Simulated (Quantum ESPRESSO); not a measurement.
# Carriers in Al3Ga5N8 (alloy, x = 0.625, one random ordering in a cell of 16 atoms, cell built by hand), part 4 of 7

Aim: where do the bands of Al3Ga5N8 (alloy, x = 0.625, one random ordering in a cell of 16 atoms, cell built by hand) have their extrema, how heavy are electrons and holes, and what Seebeck coefficient follows?

Quantum ESPRESSO 7.5; DFT PBEsol, scalar-relativistic, plane waves, GBRV ultrasoft pseudopotentials.

So far, gap on the ground-state mesh (eV): step 2 (a first look on a coarse mesh) 2.49; step 3 (relaxation) 2.51. The relaxed cell has a = 6.301, c = 8.892 Å (conventional setting).

The structure was built from a prototype and need not be the compound's stable phase.

### Step 5. Band mesh and path

A mesh of 10×10×10 points at fixed density shows where the extrema lie and feeds the interpolation.

File nscf.in:

```
&control
  verbosity = 'high'
   calculation = 'nscf'
   prefix = 'x'
   outdir = './tmp'
   pseudo_dir = './pseudo'
/
&system
  nbnd = 94
   ibrav = 0
   nat = 16
   ntyp = 3
   ecutwfc = 45.0
   ecutrho = 270.0
   occupations = 'fixed'
/
&electrons
  diago_full_acc = .true.
  diago_thr_init = 1.0d-9
   conv_thr = 1.0d-12
   mixing_beta = 0.7
   electron_maxstep = 100
/
ATOMIC_SPECIES
 Ga     69.7230  Ga.upf
 Al     26.9815  Al.upf
 N      14.0070  N.upf
CELL_PARAMETERS angstrom
    -3.150378907    3.150378907    4.446176798
     3.150378907   -3.150378907    4.446176798
     3.150378907    3.150378907   -4.446176798
ATOMIC_POSITIONS crystal
 Ga     0.250159469   0.250159469   0.500318937
 Ga     0.250159469   0.749840531   0.000000000
 Al     0.250000000   0.750000000   0.500000000
 Al     0.250469822   0.250469822   0.000000000
 Al     0.749530178   0.749530178   0.000000000
 Ga     0.750000000   0.250000000   0.500000000
 Ga     0.749840531   0.250159469   0.000000000
 Ga     0.749840531   0.749840531   0.499681063
 N      0.380135379   0.630090536   0.750044843
 N      0.372568041   0.127645708   0.244922334
 N      0.369909464   0.119954307   0.750044843
 N      0.369909464   0.619864621   0.249955157
 N      0.872354292   0.117276626   0.244922334
 N      0.872354292   0.627431959   0.755077666
 N      0.880045693   0.630090536   0.249955157
 N      0.882723374   0.127645708   0.755077666
K_POINTS automatic
 10 10 10 0 0 0
```

Started as:

```sh
$ OMP_NUM_THREADS=1 mpirun -n 4 pw.x -nk 4 -in nscf.in > nscf.out
```

The log of the run:

```text
[banner, memory and clock lines left out]
Program PWSCF v.7.5

     Atomic positions and unit cell read from directory:
     ./tmp/x.save/

     Message from routine setup:
     using ibrav=0 with symmetry is DISCOURAGED, use correct ibrav instead

     G-vector sticks info

     bravais-lattice index     =            0
     lattice parameter (alat)  =      11.8945  a.u.
     unit-cell volume          =    1191.1567 (a.u.)^3
     number of atoms/cell      =           16
     number of atomic types    =            3
     number of electrons       =       144.00
     number of Kohn-Sham states=           94
     kinetic-energy cutoff     =      45.0000  Ry
     charge density cutoff     =     270.0000  Ry
     Exchange-correlation= SLA  PW   PSX  PSC
                           (   1   4  10   8   0   0   0)

     celldm(1)=  11.894511  celldm(2)=   0.000000  celldm(3)=   0.000000
     celldm(4)=   0.000000  celldm(5)=   0.000000  celldm(6)=   0.000000

     crystal axes: (cart. coord. in units of alat)
               a(1) = (  -0.500513   0.500513   0.706381 )
               a(2) = (   0.500513  -0.500513   0.706381 )
               a(3) = (   0.500513   0.500513  -0.706381 )

     reciprocal axes: (cart. coord. in units 2 pi/alat)
               b(1) = ( -0.000000  0.998976  0.707833 )
               b(2) = (  0.998976 -0.000000  0.707833 )
               b(3) = (  0.998976  0.998976  0.000000 )

     PseudoPot. # 1 for Ga read from file:
     ./pseudo/Ga.upf
     Pseudo is Ultrasoft + core correction, Zval = 19.0
     Using radial grid of  871 points,  6 beta functions with:
                l(1) =   0
                l(2) =   0
                l(3) =   1
                l(4) =   1
                l(5) =   2
                l(6) =   2
     Q(r) pseudized with  8 coefficients,  rinner =    1.250   1.250   1.250
                                                       1.250   1.250

     PseudoPot. # 2 for Al read from file:
     ./pseudo/Al.upf
     Pseudo is Ultrasoft + core correction, Zval =  3.0
     Using radial grid of  893 points,  3 beta functions with:
                l(1) =   0
                l(2) =   1
                l(3) =   2
     Q(r) pseudized with  8 coefficients,  rinner =    0.900   0.900   0.900
                                                       0.900   0.900

     PseudoPot. # 3 for N  read from file:
     ./pseudo/N.upf
     Pseudo is Ultrasoft + core correction, Zval =  5.0
     Using radial grid of  729 points,  4 beta functions with:
                l(1) =   0
                l(2) =   0
                l(3) =   1
                l(4) =   1
     Q(r) pseudized with  8 coefficients,  rinner =    0.900   0.900   0.900

     atomic species   valence    mass     pseudopotential
     Ga               19.00    69.72300     Ga( 1.00)
     Al                3.00    26.98150     Al( 1.00)
     N                 5.00    14.00700     N ( 1.00)

      8 Sym. Ops. (no inversion) found

   Cartesian axes

     site n.     atom                  positions (alat units)
         1        Ga     tau(   1) = (   0.2504160   0.2504160   0.0000000  )
         2        Ga     tau(   2) = (   0.2500967  -0.2500967   0.7063810  )
         3        Al     tau(   3) = (   0.5005127   0.0000000   0.3531905  )
         4        Al     tau(   4) = (   0.0000000  -0.0000000   0.3538543  )
         5        Al     tau(   5) = (  -0.0000000   0.0000000   1.0589078  )
         6        Ga     tau(   6) = (   0.0000000   0.5005127   0.3531905  )
         7        Ga     tau(   7) = (  -0.2500967   0.2500967   0.7063810  )
         8        Ga     tau(   8) = (   0.2500967   0.2500967   0.7063810  )
         9        N      tau(   9) = (   0.5005127   0.2503012   0.1837870  )
        10        N      tau(  10) = (   0.0000000   0.2451735   0.1803330  )
        11        N      tau(  11) = (   0.2503012   0.5005127  -0.1837870  )
        12        N      tau(  12) = (   0.2502114   0.0000000   0.5225940  )
        13        N      tau(  13) = (  -0.2553392   0.5005127   0.5260480  )
        14        N      tau(  14) = (   0.2553392   0.5005127   0.5260480  )
        15        N      tau(  15) = (   0.0000000   0.2502114   0.8901680  )
        16        N      tau(  16) = (   0.0000000   0.7558519   0.1803330  )

   Crystallographic axes

     site n.     atom                  positions (cryst. coord.)
         1        Ga     tau(   1) = (  0.2501595  0.2501595  0.5003189  )
         2        Ga     tau(   2) = (  0.2501595  0.7498405 -0.0000000  )
         3        Al     tau(   3) = (  0.2500000  0.7500000  0.5000000  )
         4        Al     tau(   4) = (  0.2504698  0.2504698  0.0000000  )
         5        Al     tau(   5) = (  0.7495302  0.7495302 -0.0000000  )
         6        Ga     tau(   6) = (  0.7500000  0.2500000  0.5000000  )
         7        Ga     tau(   7) = (  0.7498405  0.2501595  0.0000000  )
         8        Ga     tau(   8) = (  0.7498405  0.7498405  0.4996811  )
         9        N      tau(   9) = (  0.3801354  0.6300905  0.7500448  )
        10        N      tau(  10) = (  0.3725680  0.1276457  0.2449223  )
        11        N      tau(  11) = (  0.3699095  0.1199543  0.7500448  )
        12        N      tau(  12) = (  0.3699095  0.6198646  0.2499552  )
        13        N      tau(  13) = (  0.8723543  0.1172766  0.2449223  )
        14        N      tau(  14) = (  0.8723543  0.6274320  0.7550777  )
        15        N      tau(  15) = (  0.8800457  0.6300905  0.2499552  )
        16        N      tau(  16) = (  0.8827234  0.1276457  0.7550777  )

     number of k points=   102
                       cart. coord. in units 2pi/alat
        k(    1) = (   0.0000000   0.0000000   0.0000000), wk =   0.0020000
        k(    2) = (   0.0998976   0.0998976   0.0000000), wk =   0.0080000
        k(    3) = (   0.1997951   0.1997951   0.0000000), wk =   0.0080000
        k(    4) = (   0.2996927   0.2996927   0.0000000), wk =   0.0080000
        k(    5) = (   0.3995903   0.3995903   0.0000000), wk =   0.0080000
        k(    6) = (  -0.4994879  -0.4994879   0.0000000), wk =   0.0040000
        [...]

                       cryst. coord.
        k(    1) = (   0.0000000   0.0000000   0.0000000), wk =   0.0020000
        k(    2) = (   0.0000000  -0.0000000   0.1000000), wk =   0.0080000
        k(    3) = (   0.0000000  -0.0000000   0.2000000), wk =   0.0080000
        k(    4) = (   0.0000000  -0.0000000   0.3000000), wk =   0.0080000
        k(    5) = (   0.0000000  -0.0000000   0.4000000), wk =   0.0080000
        k(    6) = (   0.0000000  -0.0000000  -0.5000000), wk =   0.0040000
        [...]

     Dense  grid:    89199 G-vectors     FFT dimensions: (  64,  64,  64)

     Smooth grid:    48583 G-vectors     FFT dimensions: (  54,  54,  54)

     Dynamical RAM for                 wfc:       8.71 MB

     Dynamical RAM for     wfc (w. buffer):       8.71 MB

     Dynamical RAM for           str. fact:       4.08 MB

     Dynamical RAM for           local pot:       0.00 MB

     Dynamical RAM for          nlocal pot:      16.77 MB

     Dynamical RAM for                qrad:       3.96 MB

     Dynamical RAM for          rho,v,vnew:      10.08 MB

     Dynamical RAM for           G-vectors:       5.47 MB

     Dynamical RAM for          h,s,v(r/c):       1.62 MB

     Dynamical RAM for          <psi|beta>:       0.26 MB

     Dynamical RAM for                 psi:      17.42 MB

     Dynamical RAM for                hpsi:      17.42 MB

     Dynamical RAM for                spsi:      17.42 MB

     Dynamical RAM for      wfcinit/wfcrot:      17.62 MB

     Dynamical RAM for           addusdens:      67.03 MB

     The potential is recalculated from file :
     ./tmp/x.save/charge-density

     Starting wfcs are  104 randomized atomic wfcs

     Band Structure Calculation
     Davidson diagonalization with overlap

     Computing kpt #:     1  of    26 on this pool

     Computing kpt #:     2  of    26 on this pool

     Computing kpt #:     3  of    26 on this pool

     Computing kpt #:     4  of    26 on this pool

     Computing kpt #:     5  of    26 on this pool

     Computing kpt #:     6  of    26 on this pool

     Computing kpt #:     7  of    26 on this pool

     Computing kpt #:     8  of    26 on this pool

     Computing kpt #:     9  of    26 on this pool

     Computing kpt #:    10  of    26 on this pool

     Computing kpt #:    11  of    26 on this pool

     Computing kpt #:    12  of    26 on this pool

     Computing kpt #:    13  of    26 on this pool

     Computing kpt #:    14  of    26 on this pool

     Computing kpt #:    15  of    26 on this pool

     Computing kpt #:    16  of    26 on this pool

     Computing kpt #:    17  of    26 on this pool

     Computing kpt #:    18  of    26 on this pool

     Computing kpt #:    19  of    26 on this pool

     Computing kpt #:    20  of    26 on this pool

     Computing kpt #:    21  of    26 on this pool

     Computing kpt #:    22  of    26 on this pool

     Computing kpt #:    23  of    26 on this pool

     Computing kpt #:    24  of    26 on this pool

     Computing kpt #:    25  of    26 on this pool

     Computing kpt #:    26  of    26 on this pool

     ethr =  1.00E-09,  avg # of iterations = 42.1

     End of band structure calculation

          k = 0.0000 0.0000 0.0000 (  6017 PWs)   bands (ev):

   -82.8769 -82.8762 -82.8760 -82.8760 -82.8709 -82.8702 -82.8699 -82.8699
   -82.8650 -82.8650 -82.8646 -82.8646 -82.8323 -82.8198 -82.8198  -6.2455
    -5.2414  -5.0800  -5.0722  -5.0722  -4.7860  -4.7037  -4.7037  -3.6863
    -3.6863  -3.6684  -3.6673  -3.6351  -3.6220  -3.6019  -3.5863  -3.5863
    -3.5139  -3.4990  -3.4990  -3.4645  -3.4222  -3.4220  -3.4049  -3.4049
    -3.3564  -2.7332  -2.7332  -2.4647  -2.3797  -2.0527  -2.0527  -1.9853
     2.4449   2.4449   2.6511   3.0575   3.2595   3.6563   4.1748   6.9388
     6.9388   6.9672   6.9680   6.9711   6.9711   8.3921   8.3921   8.4269
     8.5101   8.6769   8.6769   8.6985   8.7330   9.3099   9.3933   9.3933
    11.9038  12.6266  12.6266  12.7463  14.3963  14.3963  14.8703  15.6682
    15.7066  16.6008  17.6544  18.3537  18.3537  18.5577  18.6907  19.3880
    19.4636  19.7908  19.8865  20.1658  20.1658  20.2136

          k = 0.0999 0.0999 0.0000 (  6074 PWs)   bands (ev):

   -82.8769 -82.8764 -82.8762 -82.8762 -82.8709 -82.8703 -82.8702 -82.8701
   -82.8652 -82.8652 -82.8650 -82.8647 -82.8326 -82.8200 -82.8199  -6.2029
    -5.2406  -5.0868  -5.0710  -5.0707  -4.7862  -4.7158  -4.7049  -3.6862
    -3.6842  -3.6669  -3.6576  -3.6347  -3.6244  -3.6028  -3.5879  -3.5788
    -3.5169  -3.4996  -3.4993  -3.4766  -3.4267  -3.4226  -3.4112  -3.4085
[...]
19.5909  19.8679  19.9233  20.0920  20.2614  20.2883

          k = 0.1998 0.1998 0.0000 (  6058 PWs)   bands (ev):

[...]
19.7550  19.8410  19.8997  20.1099  20.4358  20.4734

          k = 0.2997 0.2997 0.0000 (  6094 PWs)   bands (ev):

[...]
19.6595  19.7068  20.1644  20.2773  20.5513  20.6175

     [... levels at further points cut ...]
          k =-0.9990-0.9990-0.7078 (  6074 PWs)   bands (ev):

[...]
-3.6446  -3.6394  -3.6388  -3.6388  -3.6263  -3.6127  -3.5899  -3.5166
    -3.5166  -3.5077  -3.4906  -3.4825  -3.4825  -3.4582  -3.4460  -3.4259
    -3.4174  -3.2896  -2.8342  -2.8342  -2.7317  -2.5120  -1.8653  -1.8653
     4.0036   4.0427   4.0427   4.2608   4.8182   4.8444   5.4580   5.6371
     5.9833   5.9943   5.9943   6.3096   6.3652   6.3652   6.3786   6.6560
     7.8232   7.8232   8.2489   8.2489   8.4102   8.4102   8.5212   8.7069
    14.3584  14.4729  15.4747  15.4747  16.3174  16.3174  16.3880  16.5461
    16.7321  17.1285  17.1947  17.1947  17.5090  18.0160  18.1040  19.2931
    19.2931  19.6321  20.0733  20.1801  20.1801  20.2143

     highest occupied, lowest unoccupied level (ev):     9.3933   11.9038

     XML data file, pseudopotentials, collected wavefunctions
```

Elapsed: 6.2 min, on 4 MPI ranks of Arm Neoverse V2, shared host; peak memory 0.15 GiB; 25 min of CPU time.

Numbers from this step:

```
gap on the band mesh : 2.510 eV
```

(Part 4 of 7 ends here.)

[Launcher and loader lines and one remark on files are left out of these logs.]

[Logs are printed without paths, hosts, clocks, repeated set-up lines and the standing remarks that a program may print on its own settings, such as how far it seeks lower states.]

[Hosts, paths, dates, database ids (printed as entryN), source tags and the programs' standing remarks are cut or masked in the printed files.]
